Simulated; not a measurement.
# The gap of AlGaAs2 (zincblende [001] superlattice): a ladder of methods and an error budget

Wanted: the gap of AlGaAs2 (zincblende [001] superlattice) by functionals, hybrids and G0W0, carried to the basis limit, with what remains uncertain.

Program: an electronic-structure code. Level of theory: density functionals, hybrids, G0W0, plane waves, PAW. Results are calculated unless marked as measured.

Most raw output is cut from this account.

**1. The structure**

The cell holds 16 atoms: 4 Ga, 8 As and 4 Al. Cell: a = 4.000 Å, b = 4.000 Å, c = 22.629 Å, α = 90.0°, β = 90.0°, γ = 90.0°. It derives from GaAs. Regions: GaAs, 8 atoms (4 Ga and 4 As); AlAs, 8 atoms (4 Al and 4 As). The structure's axis is c.

The start is a generated structure, not a measured one. The default PAW set here is soft_1. Its files were made with PBE; for other functionals the partial waves and projectors stay those of PBE.

**2. Relaxing the structure**

A relaxation at this level of theory: leftover forces would pass straight into the levels.

This step: DFT, PBEsol, plane waves, PAW.

input.yaml reads:

```yaml
crystal:
  lattice:
    - [4.0002798379, 0.0, 0.0]
    - [0.0, 4.0002798379, 0.0]
    - [0.0, 0.0, 22.6290089107]
  atoms:
    - { symbol: Ga, position: [0.0, 0.0, 0.0312892196] }
    - { symbol: As, position: [0.5, 0.0, 0.0937107804] }
    - { symbol: Ga, position: [0.5, 0.5, 0.1561323413] }
    - { symbol: As, position: [0.0, 0.5, 0.2185539021] }
    - { symbol: Ga, position: [0.0, 0.0, 0.280975463] }
    - { symbol: As, position: [0.5, 0.0, 0.3433970239] }
    - { symbol: Ga, position: [0.5, 0.5, 0.4058185847] }
    - { symbol: As, position: [0.0, 0.5, 0.4682401456] }
    - { symbol: Al, position: [0.0, 0.0, 0.5306617064] }
    - { symbol: As, position: [0.5, 0.0, 0.5932401456] }
    - { symbol: Al, position: [0.5, 0.5, 0.6558185847] }
    - { symbol: As, position: [0.0, 0.5, 0.7183970239] }
    - { symbol: Al, position: [0.0, 0.0, 0.780975463] }
    - { symbol: As, position: [0.5, 0.0, 0.8435539021] }
    - { symbol: Al, position: [0.5, 0.5, 0.9061323413] }
    - { symbol: As, position: [0.0, 0.5, 0.9687107804] }
kpoints:
  mp_grid: { grid: [6, 6, 2] }
hamiltonian:
  xc: pbesol
  pseudopotentials: { kind: paw, paw: { folder: "./paw" } }
scf:
  occupations: { method: fermi_dirac, width: 0.02 }
relax:
  f_tol: 0.015
  max_steps: 100
  cell: {}
output:
  write_density: true
  write_potential: true
  elf: true
  volumetric_format: npy
```

The run is started by

```
dft run input.yaml --threads 3 --pin off --max-ram 92160MiB --backend cuda --events-out ev --progress --plain --runs-dir out --devices 1 --max-vram 13GiB
```

Wall time 33 s (1 × NVIDIA H100 80GB HBM3 (shared by 6 runs) with 3 threads of AMD EPYC 7R13 (Zen 3), shared host); peak memory 1.1 GiB; 44 s of CPU time.

Step by step:

```tsv
step	energy less that of the first step (eV)	largest force component (eV/Å)	pressure (GPa)	volume (Å³)
1	0.0000	0.0325	0.39	362.11
2	-0.0028	0.0056	0.02	363.92
3	-0.0029	0.0004	0.00	364.06
4*	-0.0031	0.0004	0.00	364.06
```

Relaxation steps marked * repeat the geometry before them on a plane-wave basis chosen anew for their cell, so energy and pressure can jump there.

Forces are held to the 4 operations that the run works with; a distortion that breaks them can't arise in this run.

```tsv
cell as run	before	after	change
a (Å)	4.000	4.012	+0.3 %
b (Å)	4.000	4.012	+0.3 %
c (Å)	22.629	22.617	-0.1 %
volume (Å³/atom)	22.63	22.75	+0.5 %
```

Final coordinates:

```cif
data_structure
_symmetry_space_group_name_H-M 'P 1'
_symmetry_Int_Tables_number 1
_cell_length_a 4.0121
_cell_length_b 4.0121
_cell_length_c 22.6170
_cell_angle_alpha 90.000
_cell_angle_beta 90.000
_cell_angle_gamma 90.000
_cell_volume 364.06
loop_
_atom_site_label
_atom_site_type_symbol
_atom_site_fract_x
_atom_site_fract_y
_atom_site_fract_z
_atom_site_occupancy
Ga1 Ga 0.00000 0.00000 0.03152 1
As2 As 0.50000 0.00000 0.09385 1
Ga3 Ga 0.50000 0.50000 0.15615 1
As4 As 0.00000 0.50000 0.21847 1
Ga5 Ga 0.00000 0.00000 0.28080 1
As6 As 0.50000 0.00000 0.34310 1
Ga7 Ga 0.50000 0.50000 0.40543 1
As8 As 0.00000 0.50000 0.46797 1
Al9 Al 0.00000 0.00000 0.53045 1
As10 As 0.50000 0.00000 0.59311 1
Al11 Al 0.50000 0.50000 0.65579 1
As12 As 0.00000 0.50000 0.71848 1
Al13 Al 0.00000 0.00000 0.78116 1
As14 As 0.50000 0.00000 0.84384 1
Al15 Al 0.50000 0.50000 0.90650 1
As16 As 0.00000 0.50000 0.96898 1
```

**3. PBEsol bands**

The cheap functional maps the bands first; the places of the edges decide which points the dearer methods must see.

input.yaml reads:

```yaml
crystal:
  lattice:
    - [4.0120568347, 0.0, 0.0]
    - [0.0, 4.0120657245, 0.0]
    - [0.0, 0.0, 22.6169602797]
  atoms:
    - { symbol: Ga, position: [0.0, 0.0, 0.0315181048] }
    - { symbol: As, position: [0.5, 0.0, 0.0938475488] }
    - { symbol: Ga, position: [0.5, 0.5, 0.1561486765] }
    - { symbol: As, position: [0.0, 0.5, 0.2184741997] }
    - { symbol: Ga, position: [0.0, 0.0, 0.2807996335] }
    - { symbol: As, position: [0.5, 0.0, 0.3431016581] }
    - { symbol: Ga, position: [0.5, 0.5, 0.4054318278] }
    - { symbol: As, position: [0.0, 0.5, 0.4679745625] }
    - { symbol: Al, position: [0.0, 0.0, 0.530448847] }
    - { symbol: As, position: [0.5, 0.0, 0.5931129802] }
    - { symbol: Al, position: [0.5, 0.5, 0.6557939602] }
    - { symbol: As, position: [0.0, 0.5, 0.718476722] }
    - { symbol: Al, position: [0.0, 0.0, 0.7811591182] }
    - { symbol: As, position: [0.5, 0.0, 0.8438399161] }
    - { symbol: Al, position: [0.5, 0.5, 0.906503132] }
    - { symbol: As, position: [0.0, 0.5, 0.9689765207] }
kpoints:
  mp_grid: { grid: [6, 6, 2] }
  band_path:
    path:
      - [[0.0, 0.0, 0.0], [0.5, 0.0, 0.0], [0.5, 0.5, 0.0], [0.0, 0.5, 0.0], [0.0, 0.0, 0.0], [0.0, 0.0, 0.5], [0.5, 0.0, 0.5], [0.5, 0.5, 0.5], [0.0, 0.5, 0.5], [0.0, 0.0, 0.5]]
      - [[0.5, 0.0, 0.0], [0.5, 0.0, 0.5]]
      - [[0.0, 0.5, 0.0], [0.0, 0.5, 0.5]]
      - [[0.5, 0.5, 0.0], [0.5, 0.5, 0.5]]
    npoints: 10
hamiltonian:
  xc: pbesol
  pseudopotentials: { kind: paw, paw: { folder: "./paw" } }
scf:
  occupations: { method: fermi_dirac, width: 0.02 }
  n_extra_bands: 9
output:
  eigenvalues: true
  forces: true
  stress: true
  write_density: true
  write_potential: true
  elf: true
  volumetric_format: npy
```

The job ended after 22 s (1 × NVIDIA H100 80GB HBM3 (shared by 6 runs) with 3 threads; peak memory 1.3 GiB).

This step gave:

| Quantity | Value |
| --- | --- |
| pressure | -1.94e-4 GPa |
| filled bands | 92 |
| gap | 1.021 eV |
| valence top at | Γ |
| conduction bottom at | Γ |
| least direct gap | 1.021 eV |

The gap is direct, at Γ.

The electronic bands at the labelled points (eV, zero at the top of the highest nominally filled band):

```tsv
point	band 89	band 90	band 91	band 92	band 93	band 94	band 95	band 96
Γ	-0.62	-0.03	0.00	0.00	1.02	1.21	1.46	1.59
halfway	-0.62	-0.61	-0.59	-0.23	1.76	1.80	1.97	2.21
X	-1.01	-1.00	-1.00	-0.99	1.35	1.38	2.36	2.37
halfway	-1.86	-1.86	-1.77	-1.77	2.19	2.20	2.26	2.27
S	-2.46	-2.46	-2.45	-2.45	1.25	1.28	1.84	1.84
halfway	-1.86	-1.86	-1.77	-1.77	2.19	2.20	2.26	2.27
Y	-1.01	-1.00	-1.00	-0.99	1.35	1.38	2.36	2.37
halfway	-0.62	-0.61	-0.59	-0.23	1.76	1.80	1.97	2.21
Γ	-0.62	-0.03	0.00	0.00	1.02	1.21	1.46	1.59
halfway	-0.45	-0.23	-0.03	-0.03	1.16	1.25	1.47	1.63
Z	-0.35	-0.35	-0.07	-0.07	1.18	1.42	1.50	1.74
halfway	-0.82	-0.79	-0.46	-0.26	1.85	1.95	1.98	2.10
U	-1.04	-1.03	-1.00	-0.99	1.53	1.57	1.98	1.99
halfway	-1.80	-1.79	-1.76	-1.75	2.19	2.20	2.43	2.46
R	-2.60	-2.58	-2.58	-2.56	1.41	1.47	1.74	1.77
halfway	-1.80	-1.79	-1.76	-1.75	2.19	2.20	2.43	2.46
T	-1.04	-1.03	-1.00	-0.99	1.53	1.57	1.98	1.99
halfway	-0.82	-0.79	-0.46	-0.26	1.85	1.95	1.98	2.10
Z	-0.35	-0.35	-0.07	-0.07	1.18	1.42	1.50	1.74
jump to X	-1.01	-1.00	-1.00	-0.99	1.35	1.38	2.36	2.37
halfway	-1.05	-1.03	-1.00	-0.99	1.42	1.46	2.15	2.15
U	-1.04	-1.03	-1.00	-0.99	1.53	1.57	1.98	1.99
jump to Y	-1.01	-1.00	-1.00	-0.99	1.35	1.38	2.36	2.37
halfway	-1.05	-1.03	-1.00	-0.99	1.42	1.46	2.15	2.15
T	-1.04	-1.03	-1.00	-0.99	1.53	1.57	1.98	1.99
jump to S	-2.46	-2.46	-2.45	-2.45	1.25	1.28	1.84	1.84
```

Valence density in the ca plane at fractional y = 0.000, with atoms of Ga and As and Al within 0.2 Å of it. It is the smooth field of the valence electrons, not physical close to the nuclei.

Values in e/Å³, 6 rows by 16 columns, each cell a mean:
```
 6  2  0  0  0  0  8  0  0  0  0  0  0  0  0  0
 0  1  1  0  0  0  0  1  0  0  0  0  0  1  0  0
 0  3 14  0  0  0  0 10  6  0  0  0  0 15  1  0
 0  2  8  0  0  0  0  6  4  0  0  0  0  9  1  0
 0  1  0  0  0  0  1  0  0  0  0  0  0  0  0  0
13  3  0  0  0  1 15  1  0  0  0  0  0  0  0  0
```
Columns run along c (16.0 Å, from fractional 0.00 to 0.71 of the cell), rows up along a (4.0 Å). Atoms in or near the plane, at fractional coordinates: Ga at (0.03, 0.00), As at (0.09, 0.50), Ga at (0.28, 0.00), As at (0.34, 0.50), Al at (0.53, 0.00), As at (0.59, 0.50).

ELF in the ca plane at fractional y = 0.000, with atoms of Ga and As and Al within 0.2 Å of it. It is the smooth field of the valence electrons, not physical close to the nuclei.

Values, 6 rows by 16 columns, each cell a mean:
```
0.14 0.27 0.34 0.06 0.06 0.24 0.11 0.38 0.23 0.03 0.14 0.21 0.37 0.57 0.15 0.03
0.29 0.65 0.60 0.29 0.04 0.16 0.39 0.69 0.54 0.15 0.06 0.23 0.79 0.70 0.49 0.09
0.29 0.54 0.27 0.51 0.05 0.04 0.48 0.37 0.43 0.34 0.02 0.14 0.65 0.22 0.57 0.22
0.31 0.61 0.38 0.47 0.04 0.07 0.49 0.48 0.48 0.30 0.03 0.16 0.70 0.36 0.57 0.19
0.26 0.56 0.58 0.21 0.04 0.20 0.31 0.65 0.49 0.10 0.08 0.24 0.74 0.74 0.40 0.06
0.13 0.21 0.24 0.03 0.07 0.24 0.08 0.30 0.15 0.02 0.16 0.21 0.29 0.45 0.09 0.03
```
Columns run along c (16.0 Å, from fractional 0.00 to 0.71 of the cell), rows up along a (4.0 Å). Atoms in or near the plane, at fractional coordinates: Ga at (0.03, 0.00), As at (0.09, 0.50), Ga at (0.28, 0.00), As at (0.34, 0.50), Al at (0.53, 0.00), As at (0.59, 0.50).

**4. PBEsol+SOC**

The many-body steps leave out spin-orbit coupling, so its effect is taken from a two-component run, with twice the bands.

This step: DFT, PBEsol with spin-orbit coupling, plane waves, PAW.

input.yaml: that of step 3 with these lines changed.

```diff
@@ -26,13 +26,20 @@
     path:
-      - [[0.0, 0.0, 0.0], [0.5, 0.0, 0.0], [0.5, 0.5, 0.0], [0.0, 0.5, 0.0], [0.0, 0.0, 0.0], [0.0, 0.0, 0.5], [0.5, 0.0, 0.5], [0.5, 0.5, 0.5], [0.0, 0.5, 0.5], [0.0, 0.0, 0.5]]
-      - [[0.5, 0.0, 0.0], [0.5, 0.0, 0.5]]
-      - [[0.0, 0.5, 0.0], [0.0, 0.5, 0.5]]
-      - [[0.5, 0.5, 0.0], [0.5, 0.5, 0.5]]
-    npoints: 10
+      - [0.0, 0.0, 0.0]
+      - [0.5, 0.0, 0.0]
+      - [0.5, 0.5, 0.0]
+      - [0.0, 0.5, 0.0]
+      - [0.0, 0.0, 0.5]
+      - [0.5, 0.0, 0.5]
+      - [0.5, 0.5, 0.5]
+      - [0.0, 0.5, 0.5]
+    npoints: 1
 hamiltonian:
   xc: pbesol
-  pseudopotentials: { kind: paw, paw: { folder: "./paw" } }
+  pseudopotentials: { kind: paw_fr, paw: { folder: "./paw" } }
 scf:
   occupations: { method: fermi_dirac, width: 0.02 }
-  n_extra_bands: 9
+  n_extra_bands: 18
+magnetization:
+  noncollinear: true
+  spin_orbit: true
 output:
@@ -41,5 +48 @@
   stress: true
-  write_density: true
-  write_potential: true
-  elf: true
-  volumetric_format: npy
```

Elapsed: 32 s, on 1 × NVIDIA H100 80GB HBM3 (shared by 6 runs) with 3 threads; peak memory 1.5 GiB.

This step gave:

| Item | Value |
| --- | --- |
| pressure | -0.005388 GPa |
| gap | 0.9182 eV |
| valence top at | Γ |
| conduction bottom at | Γ |
| least direct gap | 0.9182 eV |

The gap stands −0.10 eV against PBEsol.

**5. HSE06**

The screened hybrid is the usual rung above semilocal functionals: a quarter of exact exchange, cut off beyond a few ångström.

This step: DFT, HSE06, plane waves, PAW.

input.yaml: that of step 4 with these lines changed.

```diff
@@ -23,3 +23,3 @@
 kpoints:
-  mp_grid: { grid: [6, 6, 2] }
+  mp_grid: { grid: [4, 4, 1] }
   band_path:
@@ -36,13 +36,8 @@
 hamiltonian:
-  xc: pbesol
-  pseudopotentials: { kind: paw_fr, paw: { folder: "./paw" } }
+  xc: hse06
+  pseudopotentials: { kind: paw, paw: { folder: "./paw" } }
 scf:
-  occupations: { method: fermi_dirac, width: 0.02 }
-  n_extra_bands: 18
-magnetization:
-  noncollinear: true
-  spin_orbit: true
+  occupations: { method: fixed }
+  n_extra_bands: 9
 output:
   eigenvalues: true
-  forces: true
-  stress: true
```

Wall time 2.1 min (1 × NVIDIA H100 80GB HBM3 (shared by 6 runs) with 3 threads); peak memory 1.9 GiB; 2.8 min of CPU time.

This step gave:

```yaml
gap: 1.894 eV
valence_top_at: Γ
conduction_bottom_at: Γ
least_direct_gap: 1.894 eV
```

The gap stands +0.87 eV against PBEsol.

**6. G0W0, 4×4×2 mesh, 274 empty bands, screening to 48 eV**

Now the one-shot GW correction: screening in the RPA, then the self-energy of the levels asked for.

This step: G0W0 on PBEsol, plane waves, PAW.

input.yaml: that of step 5 with these lines changed.

```diff
@@ -23,16 +23,5 @@
 kpoints:
-  mp_grid: { grid: [4, 4, 1] }
-  band_path:
-    path:
-      - [0.0, 0.0, 0.0]
-      - [0.5, 0.0, 0.0]
-      - [0.5, 0.5, 0.0]
-      - [0.0, 0.5, 0.0]
-      - [0.0, 0.0, 0.5]
-      - [0.5, 0.0, 0.5]
-      - [0.5, 0.5, 0.5]
-      - [0.0, 0.5, 0.5]
-    npoints: 1
+  mp_grid: { grid: [4, 4, 2] }
 hamiltonian:
-  xc: hse06
+  xc: pbesol
   pseudopotentials: { kind: paw, paw: { folder: "./paw" } }
@@ -40,4 +29,7 @@
   occupations: { method: fixed }
-  n_extra_bands: 9
-output:
-  eigenvalues: true
+gw:
+  n_empty_bands: 274
+  ecut_chi: 48
+  qp_bands: [v4, c4]
+  qp_kpoints: band_edges
+  screening: { model: contour_deformation }
```

Run time: 63 s. Hardware: 1 × NVIDIA H100 80GB HBM3 (shared by 6 runs) with 3 threads; peak memory 2 GiB; 56 s of CPU time.

Numbers from this step:

- bands summed: 366
- RPA ε∞ on this mesh (eigenvalues): 13.19, 17.75, 17.75
- plane waves in the screening matrix: 285
- G0W0 gap on the mesh: 1.457 eV
- k of the valence top: 0, 0, 0
- k of the conduction bottom: 0, 0, -0.5
- starting gap on the mesh: 1.011 eV
- least direct G0W0 gap on the computed points: 1.549 eV

The gap on the mesh goes from 1.01 eV to 1.46 eV, a correction of +0.45 eV, though a band edge has moved to another state.

**7. G0W0, 4×4×2 mesh, 1086 empty bands, screening to 120 eV**

Bands and screening cutoff are moved together, since each hides the error of the other.

input.yaml: that of step 6 with these lines changed.

```diff
@@ -30,4 +30,4 @@
 gw:
-  n_empty_bands: 274
-  ecut_chi: 48
+  n_empty_bands: 1086
+  ecut_chi: 120.0
   qp_bands: [v4, c4]
```

Elapsed: 3.3 min, on 1 × NVIDIA H100 80GB HBM3 (shared by 6 runs) with 3 threads; peak memory 5.2 GiB.

Numbers from this step:

| Item | Value |
| --- | --- |
| bands summed | 1178 |
| RPA ε∞ on this mesh (eigenvalues) | 12.91, 17.34, 17.34 |
| plane waves in the screening matrix | 1069 |
| q-points in the mesh | 32 |
| G0W0 gap on the mesh | 1.751 eV |
| k of the valence top | 0, 0, 0 |
| k of the conduction bottom | 0, 0, -0.5 |
| starting gap on the mesh | 1.011 eV |
| Z at the valence top | 0.7726 |
| Z at the conduction bottom | 0.7828 |
| least direct G0W0 gap on the computed points | 1.816 eV |

Against the run with 4×4×2 mesh, 274 empty bands, screening to 48 eV, the gap moves by +0.29 eV.

Limits: finite bands, cutoff and mesh; no spin-orbit coupling; coarse k mesh. v1 is the top filled band, c1 the lowest empty one. The levels before and after the correction (eV, zero at the valence-band top of each column):

```tsv
	conduction bottom	valence top
Kohn-Sham	1.01	0.00
G0W0	1.75	0.00
```

```tsv
	level	occupation	energy (eV)
Kohn-Sham	Γ v3	2	-0.033
Kohn-Sham	Γ v2-v1	2	0.000
Kohn-Sham	Γ c1	0	1.011
Kohn-Sham	Γ c2	0	1.188
Kohn-Sham	Γ c3	0	1.452
Kohn-Sham	(0 0 -0.5) v3	2	-0.358
Kohn-Sham	(0 0 -0.5) v2-v1	2	-0.070
Kohn-Sham	(0 0 -0.5) c1	0	1.158
Kohn-Sham	(0 0 -0.5) c2	0	1.412
Kohn-Sham	(0 0 -0.5) c3	0	1.492
G0W0	Γ v3	2	0.000
G0W0	Γ v2-v1	2	-0.007
G0W0	Γ c1	0	1.863
G0W0	Γ c2	0	1.816
G0W0	Γ c3	0	2.055
G0W0	(0 0 -0.5) v3	2	-0.402
G0W0	(0 0 -0.5) v2-v1	2	-0.068
G0W0	(0 0 -0.5) c1	0	1.751
G0W0	(0 0 -0.5) c2	0	2.108
G0W0	(0 0 -0.5) c3	0	2.121
```

The parts of the quasiparticle energy at the two band edges (eV; QP = start + Σx + Σc − Vxc):

```tsv
run	edge	start	Σx	Σc	Vxc	Z	QP
366 bands	valence top	6.87	-15.79	1.13	-14.72	0.78	6.92
366 bands	conduction bottom	8.06	-5.78	-3.55	-9.65	0.78	8.38
1178 bands	valence top	6.87	-15.79	0.63	-14.72	0.77	6.42
1178 bands	conduction bottom	8.06	-5.78	-3.76	-9.65	0.78	8.17
```

 Where G0W0 reorders the edges (366 bands and 1178 bands), the two states listed lie further apart at the start than the starting gap.

**8. The ladder**

Times are wall times on 1 × NVIDIA H100 80GB HBM3 (shared by 6 runs) with 3 threads of AMD EPYC 7R13 (Zen 3), shared host. The host was busy with other work, so they are no guide to cost. G0W0 rows are gaps on the mesh, lowered by the amount that the mesh misses the start's edges, a rough step that assumes the same correction there.

```tsv
level	gap (eV)	least direct gap (eV)	time
PBEsol	1.02	1.02	22 s
PBEsol+SOC	0.92	0.92	32 s
HSE06	1.89	1.89	2.1 min
G0W0@PBEsol (274 empty bands)	1.46	-	63 s
G0W0@PBEsol (1086 empty bands)	1.75	-	3.3 min
```

**9. Adding up the best estimate**

```tsv
term	eV	running total (eV)
G0W0 on the mesh, top rung	1.751	1.751
to the limit, by a line in one over the bands through the two top rungs	+0.133	1.884
spin-orbit change, from PBEsol	−0.103	1.781
```

**10. Outcome**

- PBEsol gap: 1.02 eV, direct
- HSE06: 1.89 eV
- G0W0, top rung on the mesh: 1.75 eV
- best estimate, G0W0@PBEsol with spin-orbit change: 1.78 eV
- GW settings of the top rung: 4×4×2 mesh, 1086 empty bands, screening to 120 eV
- known limits: one-shot GW, static lattice; one k mesh, untested; coarse k mesh

In words: The best estimate for G0W0@PBEsol is 1.78 eV, direct by PBEsol+SOC, against 0.92 eV at the start (both with spin-orbit coupling). The limit rests on the two highest rungs, unchecked by another pair. Among the functionals HSE06 comes nearest: +0.01 eV from the estimate without its spin-orbit term (1.88 eV). G0W0 reorders the edges: the states that bound its gap lie 1.19 eV apart at the start, not 1.01 eV. All runs took 7.9 min, 55 % of it in G0W0. The 4×4×2 mesh is coarse for this cell (its supercell is 16 Å along the shortest edge). The RPA ε∞ on it, from the PBEsol start, is 12.91 and 17.34; such meshes misread the long-range screening, most where the gap is narrow.

[Paths, hosts, dates, memory and timing lines, banners, echoed tables and standing remarks are left out of the program output.]

[Logs are printed without paths, hosts, clocks, repeated set-up lines and the standing remarks that a program may print on its own settings, such as how far it seeks lower states.]

[Runs of the session that timed out or met a known fault of the program may be left out.]

[Cells called generated may have been cut or substituted from an entry of the Crystallography Open Database or the Materials Project.]

[Hosts, paths, dates, database ids (printed as entryN), source tags and the programs' standing remarks are cut or masked in the printed files.]
